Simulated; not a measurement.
## The MXene Cr3C2 with S ends: bands and core levels

Wanted: the XPS lines and the band structure of the MXene Cr3C2 with S ends.

Calculated with an electronic-structure code; DFT, PBEsol, plane-wave PAW, default files, scalar-relativistic.

This is a report of a sequence of runs, with most program output left out.

## 1. Set-up

The cell holds 7 atoms: 2 S, 3 Cr and 2 C. Its edges and angles: a = 2.850 Å, b = 2.850 Å, c = 22.800 Å, α = 90.0°, β = 90.0°, γ = 120.0°. It derives from Cr3C2. How the cell was made: MXene sheet; termination: S; lattice typed at the start. Regions: L1, 1 atom (1 S); L2, 1 atom (1 Cr); L3, 1 atom (1 C); in, 2 atoms (1 Cr and 1 C); rest, 2 atoms (1 Cr and 1 S). Vacuum lies along c.

## 2. Relaxing the atoms

Levels and vacuum steps follow bond lengths, so the atoms are relaxed first.

input.yaml

```yaml
crystal:
  lattice:
    - [2.85, 0.0, 0.0]
    - [-1.425, 2.4681724008, 0.0]
    - [0.0, 0.0, 22.8]
  atoms:
    - { symbol: S, position: [0.666666667, 0.333333333, 0.671052632] }
    - { symbol: Cr, position: [0.333333333, 0.666666667, 0.605263158], spin: 3.0 }
    - { symbol: C, position: [0.0, 0.0, 0.552631579] }
    - { symbol: Cr, position: [0.666666667, 0.333333333, 0.5], spin: 3.0 }
    - { symbol: C, position: [0.333333333, 0.666666667, 0.447368421] }
    - { symbol: Cr, position: [0.0, 0.0, 0.394736842], spin: 3.0 }
    - { symbol: S, position: [0.666666667, 0.333333333, 0.328947368] }
magnetization:
  spin_polarized: true
kpoints:
  mp_grid: { grid: [12, 12, 1] }
scf:
  occupations: { method: fermi_dirac, width: 0.05 }
  n_extra_bands: 8
hamiltonian:
  xc: pbesol
  pseudopotentials: { kind: paw }
output:
  forces: true
  write_potential: true
  volumetric_format: []
relax:
  f_tol: 0.03
  max_steps: 45
  cell: { fix: [c, alpha, beta] }
```

Run with:

```bash
$ dft run input.yaml --threads 4 --pin off --max-ram 12288MiB --backend cpu --events-out ev --progress --plain --runs-dir out
```

Elapsed: 46 s, on 4 threads of Arm Neoverse V1, shared host; peak memory 0.68 GiB; 2.9 min of CPU time.

The steps of the relaxation:

```
step  energy less that of the first step (eV)  largest force component (eV/Å)  pressure (GPa)  volume (Å³)
   1                                   0.0000                          1.3325            1.78       160.38
   2                                  -0.1363                          0.8192            0.37       165.59
   3                                  -0.1759                          0.2175           -0.03       167.44
   4                                  -0.1793                          0.0357            0.00       167.74
   5                                  -0.1794                          0.0029           -0.03       167.69
  6*                                  -0.1850                          0.0032            0.02       167.69
```

Relaxation steps marked * repeat the geometry before them on a plane-wave basis chosen anew for their cell, so energy and pressure can jump there.

The run keeps the 12 symmetry operations that it works with, so distortions that break them were not tested.

```
cell as run  before  after  change
      a (Å)   2.850  2.914  +2.3 %
      b (Å)   2.850  2.914  +2.3 %
```

The atoms that moved most (Å, along periodic axes as changes of fractional coordinates times the final cell, across vacuum about the mean position):

```
atom     dx     dy      dz  length
 Cr2  0.000  0.000  -0.161   0.161
 Cr6  0.000  0.000   0.161   0.161
  S7  0.000  0.000   0.115   0.115
  S1  0.000  0.000  -0.115   0.115
  C3  0.000  0.000  -0.056   0.056
  C5  0.000  0.000   0.056   0.056
```

Numbers from this step:

```yaml
free_energy: -12312.2805 eV
energy_at_zero_smearing: -12312.2529 eV
smearing_term_ts: 0.05520 eV
fermi_energy: 3.965 eV
magnetization: 1.662 μB
absolute_magnetization: 2.027 μB
site_moments: -0.02304, 0.3460, -0.05525, 0.9026, -0.05525, 0.3460, -0.02304 μB
symmetry_operations: 12
pressure: 0.02240 GPa
work_function_upper_face: 5.084 eV
work_function_lower_face: 5.084 eV
```

The relaxation ends with a largest force component of 0.0032 eV/Å.

## 3. Layer-resolved bands, DOS and potential

The main run: bands along the zone's path, each state's share in the top and middle regions, the DOS and the planar potential.

input.yaml

```yaml
crystal:
  lattice:
    - [2.9142187634, 0.0, 0.0]
    - [-1.4571093817, 2.5237874813, 0.0]
    - [0.0, 0.0, 22.8]
  atoms:
    - { symbol: S, position: [0.6666666667, 0.3333333333, 0.6660056064] }
    - { symbol: Cr, position: [0.3333333333, 0.6666666667, 0.5982084168], spin: 3.0 }
    - { symbol: C, position: [0.0, 0.0, 0.5501917404] }
    - { symbol: Cr, position: [0.6666666667, 0.3333333333, 0.5], spin: 3.0 }
    - { symbol: C, position: [0.3333333333, 0.6666666667, 0.4498082596] }
    - { symbol: Cr, position: [0.0, 0.0, 0.4017915832], spin: 3.0 }
    - { symbol: S, position: [0.6666666667, 0.3333333333, 0.3339943936] }
magnetization:
  spin_polarized: true
kpoints:
  mp_grid: { grid: [18, 18, 1] }
scf:
  occupations: { method: fermi_dirac, width: 0.05 }
  n_extra_bands: 8
hamiltonian:
  xc: pbesol
  pseudopotentials: { kind: paw }
output:
  forces: true
  write_potential: true
  volumetric_format: []
  efg: { contact_densities: true }
  dos:
    projected: true
    de: 0.05
    e_range: [-30, 12]
    method: { smearing: { sigma: 0.15, scheme: gaussian } }
  eigenstates:
    kpoints:
      - [0.33333333, 0.33333333, 0.0]
      - [0.31666667, 0.31666667, 0.0]
      - [0.3, 0.3, 0.0]
      - [0.28333333, 0.28333333, 0.0]
      - [0.26666667, 0.26666667, 0.0]
      - [0.25, 0.25, 0.0]
      # [... 40 more points ...]
      - [0.36666667, 0.26666667, 0.0]
      - [0.35, 0.3, 0.0]
    e_range: [-8.0, 4.0]
    unfold:
      supercell_matrix: [[1, 0, 0], [0, 1, 0], [0, 0, 1]]
      layers:
        axis: 3
        edges: [0.158556, 0.4258, 0.4259, 0.574099, 0.574199, 0.841443]
```

Elapsed: 31 s, on 4 threads; peak memory 0.79 GiB; 2 min of CPU time.

Numbers from this step:

```
free energy                                    : -12312.2770 eV
energy at zero smearing                        : -12312.2480 eV
smearing term TS                               : 0.05799 eV
Fermi energy                                   : 3.963 eV
magnetization                                  : 1.685 μB
absolute magnetization                         : 2.056 μB
site moments                                   : -0.02314, 0.3489, -0.05650, 0.9192, -0.05650, 0.3489, -0.02314 μB
zero of energy                                 : Fermi level
share of occupied states in no projected shell : 0.0084 of the occupied states in the window
DOS at the Fermi level                         : 6.947 states/eV/cell
work function, upper face                      : 5.086 eV
work function, lower face                      : 5.086 eV
```

A(k,E), total, spin up over k along the path and E. Zero: Fermi level.

Ten even steps from '_' (0.14 eV⁻¹) to '@' (5.17 eV⁻¹), each cell a mean:
```
__..........::--++**%%%%**####++++++==--::::......::--....__
::------====++++======++****++++====++************++==----::
****++********++++++==----------====++**####**++++****++++**
@@%%##****====----::........::------------++####%%%%%%%%%%@@
%%%%%%##**++++++++++==========++++++++++**######%%%%@@@@%%%%
****++++==------------======--------====++========------++**
....::==++++==----==++******++++++++++==--::::::....::::::..
______....--==++++++==******====--::::::::::::::::::::..____
____________..::++##%%@@%%@@@@%%##++==--::::......__________
__________..::++++****************##**==--------::..________
________..==++========--::----------==++++========--..______
......--++==========--::::::--====--::::::--------**++::....
++++++==++++==++++++==++**++==++##++++==------::::::==++++++
****++**++==++**==::::--------::--++==--====----======++****
--==####++**####++++++::::::==++++**##++++++++++++****++==--
********++====::--================--==----==********##******
========++**::::::....::::::......::::++==::::::::::::======
==++====**++==::::::::::..::::::::::==****----::::------++==
@@**++**++====--....____________..::--------::::::::----**@@
==++++--..__..::..______________..::..::::::::::::::::--====
__....__________....__________..::______..::::::::::::--::__
__________________..::::..::::..__________..::....::::..____
```
Columns: k along the path (Å⁻¹) from 0 to 3.40; rows upwards: E (eV) from -7.7 to 1.92.

A(k,E), total, spin dn over k along the path and E. Zero: Fermi level.

Ten even steps from '0' (0.12 eV⁻¹) to '9' (5.23 eV⁻¹), each cell a mean:
```
544455455555454345555555554345
456766764444544544467877776544
887655456666666555445678899988
986544555555555555667655556799
556543333222222223432222332245
112455433455555554332222111221
000012345557875321111111112100
000000112588888753222222210000
000000125664446666533222100000
000001354533333344544333310000
000124444331113333334444541000
112455546544344554322222255321
665454354334543355455443324566
666655764333233235544444455566
346765654564445655644567778643
766544322222222232332333334677
344346331112221112354211112343
554465532221112222456332223355
965643321000000012333322223359
244210012000000012112211112343
000000001210001210001222223310
000000000012221000000122222000
```
Columns: k along the path (Å⁻¹) from 0 to 3.40; rows upwards: E (eV) from -7.7 to 1.92.

A(k,E), top over k along the path and E. Zero: Fermi level.

Ten even steps from '_' (0.07 eV⁻¹) to '@' (3.71 eV⁻¹), each cell a mean:
```
........::::----==++**++==++++========----::::::::::::......
::----====++**++========++====++======++++**++++++==----::::
**********++++++++++====--========++++++**********######****
@@@@##**++========--::::::::::--========++++********##%%@@@@
******++======----::::::::::::::----====--------======++++**
::::--======--::::--==++++++====--------::::::::::....::::::
____....::------====++**##**++==----::::..................__
__________..::--==++**********++==--::::::::::::::....______
____________..--**####++++++##%%##**++==--::::::..__________
__________..==**++++============++****++==--------..________
______..::++++====----::::::----------==++++++++++++..______
....::==++++++======----::----====--::::::::------****--....
****++++++++--==------==**++----++==----------::::::++******
======**++--====--::::--::--::..::==--::----------====++====
::--****==--====------::..::--==--==++------======++++++--::
++++==--------..::::..........::::::----..::----------==++++
::::::::==**::::........::........::::++--............::--::
====--==++==--::::::::......::::..::--++++::..........::--==
%%++++++--::::::..______________....::::----::..::::::--++%%
::----::______....______________..........--::......::----::
________________....__________....______....--::::----::..__
____________________..........____________....::::::..______
```
Columns: k along the path (Å⁻¹) from 0 to 3.40; rows upwards: E (eV) from -7.7 to 1.92.

A(k,E), middle over k along the path and E. Zero: Fermi level.

Values in eV⁻¹, 12 rows by 16 columns, each cell a mean:
```
1.83 2.01 2.01 1.80 1.72 1.96 2.62 2.34 1.70 1.99 2.37 2.41 2.37 2.54 2.10 1.83
2.53 2.03 1.91 1.87 1.88 2.15 2.19 2.14 1.92 1.66 1.88 2.42 2.51 2.49 2.37 2.58
2.38 2.24 1.82 1.61 1.74 1.65 1.51 1.58 1.73 1.88 1.91 2.07 2.38 2.24 2.13 2.35
0.80 1.10 1.45 1.60 1.57 1.64 2.04 1.80 1.53 1.45 1.30 1.05 0.99 0.88 1.01 0.79
0.19 0.23 0.36 0.71 1.27 2.32 2.99 2.75 1.90 1.21 0.87 0.82 0.73 0.58 0.29 0.19
0.19 0.23 0.45 0.80 1.22 1.59 1.23 1.43 1.34 1.15 1.17 0.97 0.87 0.67 0.25 0.19
0.70 0.98 1.33 1.57 2.30 1.81 1.51 1.60 2.28 1.91 1.55 1.17 1.03 0.96 0.98 0.70
2.44 2.25 2.38 3.35 2.80 1.95 1.56 1.75 2.15 2.85 2.48 2.36 2.24 2.40 2.12 2.42
2.55 2.89 2.69 1.61 1.49 1.88 2.24 2.06 1.77 1.56 1.67 2.34 2.65 2.83 3.20 2.57
2.19 2.09 2.37 2.17 1.10 0.80 0.66 0.73 0.91 1.51 2.24 1.77 1.60 1.67 2.04 2.24
2.57 2.14 1.40 1.00 0.87 0.28 0.18 0.21 0.53 1.15 1.29 0.96 0.90 0.92 1.16 2.43
0.33 0.32 0.19 0.16 0.42 0.80 0.72 0.78 0.67 0.22 0.28 0.95 0.67 0.84 1.04 0.40
```
Columns: k along the path (Å⁻¹) from 0 to 3.40; rows upwards: E (eV) from -7.7 to 1.92.

Peaks of A(k,E) at the labelled points: for each region the eleven nearest the zero at most, each over 6 % of that point's highest, less those above the energy where the solved bands run out; weight and spread sum the levels within three half widths or 0.3 eV, so near peaks share levels. Peaks of the spectral function, the first 40 of 81 rows:

```
point  weight on  E (eV)  A (1/eV)  weight near the peak  rms spread of levels (eV)
    K      total   -6.16     13.15                    10                      0.115
    K      total   -4.92     8.721                     6                      0.106
    K      total   -3.66     8.159                     8                      0.205
    K      total    -0.3      6.36                     7                      0.247
    K      total    0.22     9.965                    12                      0.332
    K      total     0.5     10.42                    13                      0.314
    K      total    0.94     8.155                     9                      0.233
    K      total    1.66     4.338                     2                          0
    K        top   -6.12     4.215                 2.995                      0.097
    K        top    -4.9     2.586                 1.685                      0.094
    K        top   -3.62      3.37                 2.694                      0.183
    K        top    0.22     3.737                 4.184                      0.291
    K        top    0.52     3.921                 4.643                      0.291
    K        top    1.66     0.933                 0.352                          0
    K     middle   -6.26     5.376                 4.006                      0.109
    K     middle   -4.98     3.613                 2.626                      0.113
    K     middle      -4     3.472                 2.607                      0.128
    K     middle   -0.32     3.096                 2.561                      0.237
    K     middle    0.22     2.486                 3.626                      0.359
    K     middle    0.46     2.613                 3.708                      0.341
    K     middle    0.98     3.346                 2.873                      0.248
    K     middle    1.66     2.471                 1.295                          0
    Γ      total   -4.62     5.181                     4                      0.128
    Γ      total   -3.52     7.642                     6                      0.141
    Γ      total   -2.04     6.274                     9                      0.322
    Γ      total   -1.54      9.82                    10                      0.339
    Γ      total      -1     9.193                    12                      0.365
    Γ      total    -0.6     6.074                     9                      0.346
    Γ      total    -0.2     5.091                     4                      0.195
    Γ      total     0.6     4.841                     6                      0.257
    Γ      total    1.14     7.976                     9                      0.373
    Γ      total     1.6     6.912                    12                      0.437
    Γ        top    -4.6     0.902                 0.588                      0.128
    Γ        top   -3.52     2.672                 2.124                      0.139
    Γ        top   -2.16     1.873                   2.1                      0.319
    Γ        top   -2.08     1.875                 2.697                      0.341
    Γ        top   -1.52     2.812                 3.631                      0.377
    Γ        top   -0.98      3.16                 4.017                      0.372
    Γ        top   -0.58     2.354                 3.167                      0.316
    Γ        top    0.62     1.125                 1.741                      0.223
```

The DOS has structure finer than the step of the table below, so its rows give means over 1 eV, whole bins alone (the curve runs from -17.5 to 1.62 eV). Peaks (eV: height): total -5.8: 6.55, -4.5: 8.44, -0.1: 7.48, 0.6: 9.88; Cr 3d -11.2: 1.06, -4.5: 4.09, -0.1: 6.33, 0.6: 8.10; S 3p -6.3: 1.62, -5.8: 1.84, -4.6: 1.59, -2.9: 2.71; C 2p -5.8: 2.63, -4.5: 2.55, -1.3: 0.496, 1.3: 0.994; C 2s -11.2: 2.61.

* holds the states left over by the projection beside any projected weight of its own. DOS against E, zero at the Fermi level; means over each step; 7 of 8 lines; values in states/eV/cell:

```
E (eV)   total   Cr 3d     S 3p     C 2p     C 2s     S 3s   Cr 4p*
   -16  0.0808  2.7e-4  0.00105   6.3e-4  0.00229   0.0451   2.4e-4
   -15   0.813  0.0142   0.0374  0.00920   0.0194    0.493  0.00499
   -14    1.15  0.0562   0.0783   0.0172   0.0653    0.732  0.00970
   -13    2.39   0.235   0.0786   0.0413    0.235     1.56   0.0202
   -12    1.50   0.254   0.0141   0.0541    0.748    0.243   0.0321
   -11    2.07   0.528   0.0109   0.0306     1.33   0.0466   0.0489
   -10       0       0        0        0   3.2e-6        0        0
    -9       0       0        0        0        0        0        0
    -8   0.271  0.0883   0.0651   0.0938  0.00235  0.00416  0.00240
    -7    1.76   0.526    0.572    0.510   0.0250   0.0348   0.0240
    -6    4.57    1.22     1.47     1.54   0.0524   0.0740    0.112
    -5    4.48    1.91    0.999     1.38   0.0360   0.0490   0.0909
    -4    6.08    2.94     1.34     1.58   0.0299   0.0882   0.0869
    -3    4.41    1.64     2.03    0.496   0.0199    0.136   0.0709
    -2    2.70    1.48     1.00    0.133   0.0113   0.0278   0.0416
    -1    2.95    2.07    0.510    0.313  0.00995  0.00499   0.0381
     0    5.45    4.55    0.466    0.316   0.0352   0.0119   0.0493
     1    7.55    5.44     1.22    0.631   0.0337   0.0653   0.0848
```

This run's widths, added to any smearing of the DOS itself: Gaussian 0.45 eV, Lorentzian 0.05 eV plus 0.08 an eV of depth. Intensity against binding energy, zero at the Fermi level; values in % of the maximum within 13 eV:

```
binding energy (eV)  21.2 eV  150 eV  600 eV  1486.7 eV  5950 eV
               -1.0     1.47    1.73    2.00       1.84    0.705
               -0.5     3.65    4.68    4.99       4.00     1.11
                0.0     51.3    71.1    70.4       49.6     8.48
                0.5     60.7    82.4    81.8       58.0     10.0
                1.0     46.3    58.8    61.2       46.2     9.12
                1.5     40.4    48.7    54.6       44.7     10.4
                2.0     39.4    49.7    58.9       51.6     14.3
                2.5     48.5    56.4    72.4       69.4     23.2
                3.0     59.9    64.2    84.6       83.8     30.4
                3.5     71.2    72.6    88.2       81.8     27.7
                4.0     88.4    83.6    94.4       80.9     23.7
                4.5     98.4    87.7    97.1       81.3     22.4
                5.0     70.0    59.0    67.6       59.0     17.7
                5.5     60.1    46.4    57.3       54.3     18.8
                6.0     59.9    44.5    57.0       56.0     21.0
                6.5     42.6    33.3    43.4       43.5     17.1
                7.0     27.0    21.7    28.3       28.8     12.0
                7.5     15.9    13.0    16.9       17.6     7.95
                8.0     7.88    6.86    9.24       10.2     5.28
                8.5     3.88    4.02    5.89       7.29     4.48
                9.0     2.49    3.30    5.28       7.20     4.94
                9.5     1.97    3.54    6.05       8.73     6.28
               10.0     2.00    4.91    8.66       12.7     9.08
               10.5     2.97    9.18    16.1       23.0     15.6
               11.0     4.53    18.2    31.5       44.1     29.0
               11.5        -    21.5    39.3       58.2     41.6
               12.0        -    17.6    37.3       64.3     54.9
               12.5        -    17.2    43.8       87.2     84.1
               13.0        -    17.0    47.5       99.6     99.8
               13.5        -    13.7    40.0       85.5     86.8
               14.0        -    10.2    31.0       67.4     69.2
               14.5        -    7.71    24.3       53.4     55.5
               15.0        -    5.78    18.7       41.5     43.6
               15.5        -    3.97    12.8       28.6     30.1
               16.0        -    2.46    7.68       16.9     17.6
               16.5        -    1.59    4.69       10.1     10.4
               17.0        -    1.13    3.18       6.68     6.77
```

(Continued in part 2 of 3.)

[Logs are printed without paths, hosts, clocks, repeated set-up lines and the standing remarks that a program may print on its own settings, such as how far it seeks lower states.]

[Hosts, paths, dates, database ids (printed as entryN), source tags and the programs' standing remarks are cut or masked in the printed files.]

[Maps of the electrostatic potential energy from the program leave out the sawtooth potential of an applied field or a dipole correction, so their vacuum need not be flat; work functions include it.]
